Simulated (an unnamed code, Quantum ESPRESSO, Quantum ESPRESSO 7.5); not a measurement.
## The work function of V(100), 5 layers, one monolayer of Sn on bridge sites, level by level

Aim: the work function of each face of V(100), 5 layers, one monolayer of Sn on bridge sites, and how it moves with functional, pseudopotentials and boundary condition.

Program: Quantum ESPRESSO 7.5. Level of theory: plane-wave DFT, PBE, GBRV ultrasoft pseudopotentials (geometry and cross-check by the unnamed code with PAW datasets; geometry under PBE). Results are calculated unless marked as measured.

Report form: the programs' logs are mostly left out.

**1. The starting structure**

The cell holds 6 atoms: 5 V and 1 Sn. Its edges and angles: a = 3.020 Å, b = 3.020 Å, c = 25.040 Å, α = 90.0°, β = 90.0°, γ = 90.0°. It derives from V. Vacuum lies along c.

This run has no spin polarisation, although V can carry a moment. A spin-polarised state was not tried and may lie lower.

**2. Geometry from the unnamed code**

The geometry comes first, from a plane-wave PAW code, so that the later runs on this slab share one structure.

File input.yaml:

```yaml
crystal:
  lattice:
    - [3.02, 0.0, 0.0]
    - [0.0, 3.02, 0.0]
    - [0.0, 0.0, 25.04]
  atoms:
    - { symbol: V, position: [0.0, 0.0, 0.3314696486] }
    - { symbol: V, position: [0.5, 0.5, 0.3917731629] }
    - { symbol: V, position: [0.0, 0.0, 0.4520766773] }
    - { symbol: V, position: [0.5, 0.5, 0.5123801917] }
    - { symbol: V, position: [0.0, 0.0, 0.5726837061] }
    - { symbol: Sn, position: [0.5, 0.0, 0.6724944046] }
kpoints:
  mp_grid: { grid: [8, 8, 1] }
hamiltonian:
  xc: pbe
scf:
  occupations: { method: fermi_dirac, width: 0.1 }
  convergence: { dr2_threshold: 1.0e-08 }
efield:
  axis: 3
  dipole_correction: true
  ramp_position: 0.97
  ramp_width: 0.04
relax:
  f_tol: 0.01
  constraints: [{ sites: [0, 1, 2] }]
output:
  write_potential: true
  write_density: true
  volumetric_format: npy
```

The run is started by

```sh
$ dft run input.yaml --threads 4 --pin off --max-ram 8192MiB --backend cpu --events-out ev --progress --plain --runs-dir out
```

It took 25 s on 4 threads of Arm Neoverse V2, shared host; peak memory 0.66 GiB; 98 s of CPU time.

Relaxation path:

```
step  energy less that of the first step (eV)  largest force component (eV/Å)
   1                                   0.0000                          0.7591
   2                                  -0.0630                          0.3624
   3                                  -0.0734                          0.0327
   4                                  -0.0735                          0.0026
```

Forces are held to the 4 operations that the run works with; a distortion that breaks them can't arise in this run.

The atoms that moved most (Å):

```
atom     dx     dy      dz  length
  V5  0.000  0.000  -0.190   0.190
 Sn6  0.000  0.000  -0.152   0.152
  V4  0.000  0.000  -0.006   0.006
```

The relaxed structure:

```xyz
6
Lattice="3.0200 0.0000 0.0000 0.0000 3.0200 0.0000 0.0000 0.0000 25.0400" Properties=species:S:1:pos:R:3
V     0.0000    0.0000    8.3000
V     1.5100    1.5100    9.8100
V     0.0000    0.0000   11.3200
V     1.5100    1.5100   12.8240
V     0.0000    0.0000   14.1504
Sn    1.5100    0.0000   16.6877
```

The relaxation lowers the energy by 12 meV an atom. Held were the atoms numbered 1, 2 and 3; the forces quoted are those on the free ones.

This step gave:

| Property | Result |
| --- | --- |
| free energy | -20583.9561 eV |
| energy at zero smearing | -20583.8119 eV |
| smearing term TS | 0.2886 eV |
| Fermi energy | 3.872 eV |
| symmetry operations | 4 |
| work function of the upper face | 4.453 eV |
| work function of the lower face | 3.842 eV |
| dipole along the normal | -0.03082 e·Å |

**3. Self-consistent run**

The two faces differ, so the slab has a dipole. tefield with eamp = 0 and dipfield cancel the false field of the periodic images; the ramp (emaxpos, eopreg) must lie in the vacuum. pw.x drops all symmetry for this, which costs k-points.

Level of this step: plane-wave DFT, PBE, GBRV ultrasoft pseudopotentials (Quantum ESPRESSO 7.5).

File scf.in:

```
&control
  prefix = 'scf'
  outdir = './out'
  pseudo_dir = './pseudo'
  calculation = 'scf'
  tprnfor = .true.
  tefield = .true.
  dipfield = .true.
/
&system
  ibrav = 0
  nat = 6
  ntyp = 2
  ecutwfc = 40
  ecutrho = 200
  occupations = 'smearing'
  smearing = 'mv'
  degauss = 0.02
  edir = 3
  emaxpos = 0.97
  eopreg = 0.04
  eamp = 0.0
/
&electrons
  conv_thr = 1e-07
  mixing_beta = 0.4
  electron_maxstep = 120
  mixing_mode = 'local-TF'
/
ATOMIC_SPECIES
  V   50.9415  v_pbe_v1.4.uspp.F.UPF
  Sn  118.7100  sn_pbe_v1.4.uspp.F.UPF
CELL_PARAMETERS angstrom
  3.02000000000000 0.00000000000000 0.00000000000000
  0.00000000000000 3.02000000000000 0.00000000000000
  0.00000000000000 0.00000000000000 25.04000000000000
ATOMIC_POSITIONS crystal
  V   0.000000000000 0.000000000000 0.331469648600
  V   0.500000000000 0.500000000000 0.391773162900
  V   0.000000000000 0.000000000000 0.452076677300
  V   0.500000000000 0.500000000000 0.512139143322
  V   0.000000000000 0.000000000000 0.565112814728
  Sn  0.500000000000 0.000000000000 0.666441364097
K_POINTS automatic
  8 8 1 0 0 0
```

The run is started by

```sh
$ OMP_NUM_THREADS=1 mpirun -n 4 pw.x -nk 4 -in scf.in > scf.out
```

Numbers from this step:

```
free energy             : -12033.2957 eV
Fermi energy            : 3.894 eV
dipole along the normal : -0.03106 e·Å
```

The run needed 105 iterations to bring the estimated error under 1e-07 Ry; the largest force on any atom, held or free, is 1.28 eV/Å.

**4. Potential by pp.x**

plot_num = 11 writes the bare and Hartree potential. It leaves out exchange and correlation, which fade slowly, so it flattens close to the surface.

File pot.in:

```
&inputpp
  prefix = 'scf'
  outdir = './out'
  filplot = 'pot.dat'
  plot_num = 11
/
```

The run is started by

```sh
$ OMP_NUM_THREADS=1 mpirun -n 4 pp.x -in pot.in > pot.out
```

Read from the output:

| Item | Value |
| --- | --- |
| work function of the upper face | 4.449 eV |
| slope of the potential above | 2.30e-4 eV/Å |
| upper vacuum line continued to the top atoms, over the Fermi level | 4.448 eV |
| work function of the lower face | 3.832 eV |
| slope of the potential below | -6.35e-4 eV/Å |
| lower vacuum line continued to the bottom atoms, over the Fermi level | 3.829 eV |

The potential energy, planar mean oscillates, so the rows of the table below give means over windows of 1.51 Å about each position, cut where the curve ends. Its maxima inside the range that stand out by 2 % of the span (Å: eV): 9.0: -5.92, 10.5: -5.95, 12.1: -6.03, 13.4: -9.00, 15.3: 0.780. Its minima: 8.3: -14.3, 9.9: -14.0, 11.4: -14.1, 12.9: -14.2, 14.1: -14.5, 16.7: -16.9.

Electrostatic potential energy of an electron, with the sawtooth; zero at the Fermi level. The potential energy, planar mean by z; means over each step:

```
z (Å)  potential energy, planar mean (eV)
 0.76                                3.85
 2.27                                3.83
 3.78                                3.83
 5.29                                3.75
 6.80                                1.91
 8.31                               -9.71
 9.82                               -10.0
11.33                               -10.1
12.84                               -10.7
14.35                               -9.21
15.86                               -5.49
17.37                               -6.78
18.88                                4.04
20.39                                4.44
21.90                                4.45
23.41                                4.45
24.92                                4.29
```

Electrostatic potential energy in the ca plane at fractional y = 0.000, with atoms of V and Sn within 0.2 Å of it. With pseudopotentials it is smooth inside the atoms' cores, unlike the true potential.

Values in eV, 5 rows by 16 columns, each cell a mean:
```
-29 -46  -1 -26 -47  -2 -37 -37  -3 -10  -1   4   4   4   4   4
 -4  -6   1  -3  -6   1  -5  -5 -12 -53 -14   3   4   4   4   4
  0   0   1   1   0   1   0   0 -17 -70 -21   3   4   4   4   4
-11 -17   1  -9 -17   0 -13 -14  -7 -36  -8   4   4   4   4   4
-37 -58  -1 -35 -58  -3 -47 -47  -2  -3   1   4   4   4   4   4
```
Columns run along c (16.0 Å, from fractional 0.30 to 0.94 of the cell; values clipped at the 3rd and 97th percentile), rows up along a (3.0 Å). Atoms in or near the plane, at fractional coordinates: V at (0.33, 0.00), V at (0.45, 0.00), V at (0.57, 0.00), Sn at (0.67, 0.50).

The vacuum is flat to 0.6 meV/Å, so its level is well defined. Inside the slab the curve depends on the local part of the pseudopotentials; only the vacuum level has a meaning of its own.

**5. Macroscopic average**

A running mean over one period damps the atomic wiggles and leaves the mean of this pseudopotential's potential.

File avg.in:

```
1
pot.dat
1.0
663
3
2.8534864482
```

The run is started by

```sh
$ OMP_NUM_THREADS=1 average.x < avg.in > avg.out
```

This step gave:

- average.x's running mean inside the slab, on the run's own zero: -6.163 eV
- mean potential by an exact Fourier window inside the slab, on the run's own zero: -6.162 eV

The potential energy (planar mean) oscillates, so the rows of the table below give means over windows of 1.53 Å about each position, cut where the curve ends. Its maxima inside the range that stand out by 2 % of the span (Å: eV): 9.0: -5.96, 10.6: -5.95, 12.1: -6.02, 13.5: -8.98, 15.3: 0.809, 24.2: 4.45. Its minima: 8.3: -14.3, 9.8: -14.0, 11.3: -14.1, 12.8: -14.2, 14.1: -14.5, 16.7: -16.9.

Electrostatic potential energy of an electron, with the sawtooth; zero at the Fermi level; window 1.5100 Å. Table of potential energy by z; means over each step:

```
z (Å)  planar mean (eV)  running mean (eV)
 0.77              3.85               3.88
 2.29              3.83               3.83
 3.82              3.83               3.83
 5.35              3.73               3.69
 6.88              1.50              0.623
 8.41             -9.86              -9.23
 9.95             -9.97              -10.0
11.47             -10.1              -10.1
13.00             -11.1              -11.1
14.53             -7.83              -7.35
16.06             -7.87              -7.53
17.59             -3.79              -4.06
19.12              4.23               4.08
20.65              4.44               4.44
22.18              4.45               4.45
23.71              4.44               4.41
```

Where the running mean is not flat inside, average.x's window, rounded to the grid, doesn't match the spacings there.

**6. Density by pp.x**

plot_num = 0 writes the valence density.

File rho.in:

```
&inputpp
  prefix = 'scf'
  outdir = './out'
  filplot = 'rho.dat'
  plot_num = 0
/
```

The run is started by

```sh
$ OMP_NUM_THREADS=1 mpirun -n 4 pp.x -in rho.in > rho.out
```

Read from the output:

| Item | Value |
| --- | --- |
| electrons by integration | 79.00 e |

The valence density, planar mean oscillates, so the rows of the table below give means over windows of 1 Å about each position, cut where the curve ends. Its maxima inside the range that stand out by 2 % of the span (Å: e/Å³): 8.3: 1.37, 9.7: 1.39, 11.2: 1.39, 13.0: 1.41, 14.1: 1.40, 16.7: 1.36. Its minima: 9.0: 0.421, 10.5: 0.412, 12.1: 0.416, 13.4: 0.589, 15.3: 0.139.

Mean over planes. Valence density, planar mean against z; means over each step:

z (Å), valence density, planar mean (e/Å³) and a bar:
```
        4       0.00 
        5       0.00 
        6       0.01 
        7       0.06 #
        8       0.92 ########################
        9       0.74 ###################
       10       1.10 #############################
       11       0.99 ##########################
       12       0.75 ####################
       13       1.15 ##############################
       14       1.13 ##############################
       15       0.30 ########
       16       0.50 #############
       17       0.92 ########################
       18       0.09 ##
       19       0.01 
       20       0.00 
       21       0.00
```

Valence density in the ca plane at fractional y = 0.000, with atoms of V and Sn within 0.2 Å of it. It is the smooth field of the valence electrons, not physical close to the nuclei.

Values in units of 1e0 e/Å³, 5 rows by 16 columns, each cell a mean:
```
2.5 4.8 0.3 2.4 4.9 0.3 3.7 3.7 0.2 0.4 0.2 0.0 0.0 0.0 0.0 0.0
0.2 0.5 0.2 0.3 0.4 0.3 0.4 0.3 0.6 4.6 0.7 0.0 0.0 0.0 0.0 0.0
0.1 0.2 0.2 0.2 0.2 0.2 0.3 0.2 0.9 8.2 1.2 0.0 0.0 0.0 0.0 0.0
0.6 1.1 0.3 0.6 1.1 0.3 0.9 0.8 0.4 2.2 0.4 0.0 0.0 0.0 0.0 0.0
3.6 5.9 0.3 3.5 5.9 0.3 4.8 4.9 0.2 0.3 0.1 0.0 0.0 0.0 0.0 0.0
```
Columns run along c (16.0 Å, from fractional 0.30 to 0.94 of the cell), rows up along a (3.0 Å). Atoms in or near the plane, at fractional coordinates: V at (0.33, 0.00), V at (0.45, 0.00), V at (0.57, 0.00), Sn at (0.67, 0.50).

The density integrates to 79.000 electrons, as the 79 of the input ask.

**7. Projections on atomic orbitals**

Projections on atomic orbitals tell which layers and orbitals hold the states near the zero of energy.

File pdos.in:

```
&projwfc
  prefix = 'scf'
  outdir = './out'
  filpdos = 'pdos'
  Emin = -4.106
  Emax = 7.894
  DeltaE = 0.1
  ngauss = 0
  degauss = 0.01
/
```

The run is started by

```sh
$ OMP_NUM_THREADS=1 mpirun -n 4 projwfc.x -in pdos.in > pdos.out
```

Read from the output:

- spilling of the projection: 0.009

Projected DOS an atom over height of the atomic layer and energy from the Fermi level. Columns are the atomic layers from the bottom up.

Values in states/eV, 22 rows by 6 columns, each cell a mean:
```
2.04 0.64 0.90 0.34 1.60 0.39
3.08 1.01 0.92 0.86 2.12 0.48
2.37 1.23 1.05 1.20 1.85 0.75
2.06 1.33 1.42 1.49 1.68 0.73
2.15 1.78 2.21 1.91 1.91 0.54
1.74 1.77 1.54 1.80 1.89 0.78
1.13 1.29 0.83 1.10 1.12 0.61
1.33 1.52 1.18 1.19 1.15 0.58
0.99 1.23 1.40 1.41 1.05 0.75
0.51 0.87 1.07 0.97 0.65 0.40
0.27 0.32 0.47 0.34 0.28 0.27
0.23 0.35 0.31 0.34 0.24 0.32
0.11 0.17 0.15 0.17 0.15 0.39
0.13 0.17 0.11 0.15 0.11 0.07
0.07 0.16 0.19 0.15 0.06 0.09
0.02 0.05 0.07 0.05 0.06 0.46
0.04 0.10 0.13 0.09 0.03 0.05
0.01 0.02 0.03 0.02 0.05 0.52
0.00 0.00 0.00 0.00 0.04 0.42
0.00 0.00 0.00 0.00 0.03 0.36
0.00 0.00 0.00 0.00 0.05 0.57
0.00 0.00 0.00 0.00 0.01 0.16
```
Columns: height of the atomic layer (Å) from 8.3 to 16.7 (not evenly spaced); rows upwards: energy from the Fermi level (eV) from -8.00 to 1.000.

The atomic orbitals miss 0.9 % of the occupied states; for empty states the projections can miss much more.

**8. Self-consistent run: open boundaries by the effective screening medium**

Open boundaries by another road: assume_isolated = 'esm' with bc1, the slab centred on z = 0.

File esm.in:

```
&control
  prefix = 'esm'
  outdir = './out'
  pseudo_dir = './pseudo'
  calculation = 'scf'
  tprnfor = .true.
/
&system
  ibrav = 0
  nat = 6
  ntyp = 2
  ecutwfc = 40
  ecutrho = 200
  occupations = 'smearing'
  smearing = 'mv'
  degauss = 0.02
  assume_isolated = 'esm'
  esm_bc = 'bc1'
/
&electrons
  conv_thr = 1e-07
  mixing_beta = 0.4
  electron_maxstep = 120
  mixing_mode = 'local-TF'
/
ATOMIC_SPECIES
  V   50.9415  v_pbe_v1.4.uspp.F.UPF
  Sn  118.7100  sn_pbe_v1.4.uspp.F.UPF
CELL_PARAMETERS angstrom
  3.02000000000000 0.00000000000000 0.00000000000000
  0.00000000000000 3.02000000000000 0.00000000000000
  0.00000000000000 0.00000000000000 25.04000000000000
ATOMIC_POSITIONS crystal
  V   0.000000000000 0.000000000000 -0.167485857749
  V   0.500000000000 0.500000000000 -0.107182343449
  V   0.000000000000 0.000000000000 -0.046878829049
  V   0.500000000000 0.500000000000 0.013183636974
  V   0.000000000000 0.000000000000 0.066157308379
  Sn  0.500000000000 0.000000000000 0.167485857749
K_POINTS automatic
  8 8 1 0 0 0
```

The run is started by

```sh
$ OMP_NUM_THREADS=1 mpirun -n 4 pw.x -nk 4 -in esm.in > esm.out
```

The run ended without convergence. The estimated SCF accuracy went from 4.5e+03 Ry in the first cycle kept to 9.38 Ry at best and 47.5 Ry in the last.

More iterations help only where the error still falls; otherwise the mixing, the start or the set-up has to change.

**9. Self-consistent run: vdW-DF-cx, GBRV ultrasoft**

Next, another level on the same atoms.

Level of this step: plane-wave DFT, vdW-DF-cx, GBRV ultrasoft pseudopotentials made under PBE (Quantum ESPRESSO 7.5). input_dft overrides the functional of the files.

gbrv-vdw-df-cx.in is the input of step 8 with these lines changed:

```diff
@@ -1,3 +1,3 @@
 &control
-  prefix = 'esm'
+  prefix = 'gbrv-vdw-df-cx'
   outdir = './out'
@@ -13,2 +13,3 @@
   ecutrho = 200
+  input_dft = 'vdw-df-cx'
   occupations = 'smearing'
```

The run is started by

```sh
$ OMP_NUM_THREADS=1 mpirun -n 4 pw.x -nk 4 -in gbrv-vdw-df-cx.in > gbrv-vdw-df-cx.out
```

Numbers from this step:

- free energy: -12026.0113 eV
- Fermi energy: -4.292 eV
- vacuum line at the lower end of the cell, over the Fermi level: 3.975 eV
- vacuum line at the upper end of the cell, over the Fermi level: 4.608 eV

The potential energy, planar mean oscillates, so the rows of the table below give means over windows of 1.51 Å about each position, cut where the curve ends. Its maxima inside the range that stand out by 2 % of the span (Å: eV): -3.5: -5.88, -2.0: -5.88, -0.5: -5.97, 0.9: -8.94, 2.9: 0.926. Its minima: -4.2: -14.2, -2.7: -13.9, -1.2: -14.0, 0.3: -14.1, 1.6: -14.4, 4.2: -16.8.

Electrostatic potential energy of an electron; zero at the Fermi level. Potential energy, planar mean against z; means over each step:

```
 z (Å)  potential energy, planar mean (eV)
-11.76                                3.98
-10.25                                3.98
 -8.74                                3.97
 -7.23                                3.88
 -5.72                                2.12
 -4.21                               -9.57
 -2.71                               -9.90
 -1.20                               -9.99
  0.31                               -10.6
  1.82                               -9.25
  3.33                               -5.07
  4.85                               -6.98
  6.35                                4.15
  7.86                                4.60
  9.37                                4.61
 10.88                                4.61
 12.39                                4.61
```

The vacuum levels are read from the outermost 0.7 Å of the cell on either side.

**10. Ground state: revPBE, GBRV ultrasoft**

Level of this step: plane-wave DFT, revPBE, GBRV ultrasoft pseudopotentials made under PBE (Quantum ESPRESSO 7.5). input_dft overrides the functional of the files.

gbrv-revpbe.in is the input of step 9 with these lines changed:

```diff
@@ -1,3 +1,3 @@
 &control
-  prefix = 'gbrv-vdw-df-cx'
+  prefix = 'gbrv-revpbe'
   outdir = './out'
@@ -13,3 +13,3 @@
   ecutrho = 200
-  input_dft = 'vdw-df-cx'
+  input_dft = 'revpbe'
   occupations = 'smearing'
```

The run is started by

```sh
$ OMP_NUM_THREADS=1 mpirun -n 4 pw.x -nk 4 -in gbrv-revpbe.in > gbrv-revpbe.out
```

This step gave:

- free energy: -12036.4388 eV
- Fermi energy: -4.024 eV
- vacuum line at the lower end of the cell, over the Fermi level: 3.690 eV
- vacuum line at the upper end of the cell, over the Fermi level: 4.358 eV

The potential energy, planar mean oscillates, so the rows of the table below give means over windows of 1.51 Å about each position, cut where the curve ends. Its maxima inside the range that stand out by 2 % of the span (Å: eV): -3.5: -6.08, -2.0: -6.09, -0.5: -6.17, 0.9: -9.13, 2.9: 0.725. Its minima: -4.2: -14.4, -2.7: -14.1, -1.2: -14.2, 0.3: -14.3, 1.6: -14.6, 4.2: -17.0.

Electrostatic potential energy of an electron; zero at the Fermi level. The potential energy, planar mean by z; means over each step:

```
 z (Å)  potential energy, planar mean (eV)
-11.76                                3.69
-10.25                                3.69
 -8.74                                3.69
 -7.23                                3.61
 -5.72                                1.90
 -4.21                               -9.73
 -2.71                               -10.1
 -1.20                               -10.2
  0.31                               -10.7
  1.82                               -9.42
  3.33                               -5.28
  4.85                               -7.18
  6.35                                3.92
  7.86                                4.35
  9.37                                4.36
 10.88                                4.36
 12.39                                4.36
```

(Continued in part 2 of 2.)

[Logs are printed without paths, hosts, clocks, repeated set-up lines and the standing remarks that a program may print on its own settings, such as how far it seeks lower states.]

[Hosts, paths, dates, database ids (printed as entryN), source tags and the programs' standing remarks are cut or masked in the printed files.]

[Maps of the electrostatic potential energy from the unnamed code leave out the sawtooth potential of an applied field or a dipole correction, so their vacuum need not be flat; planar profiles and work functions include it.]
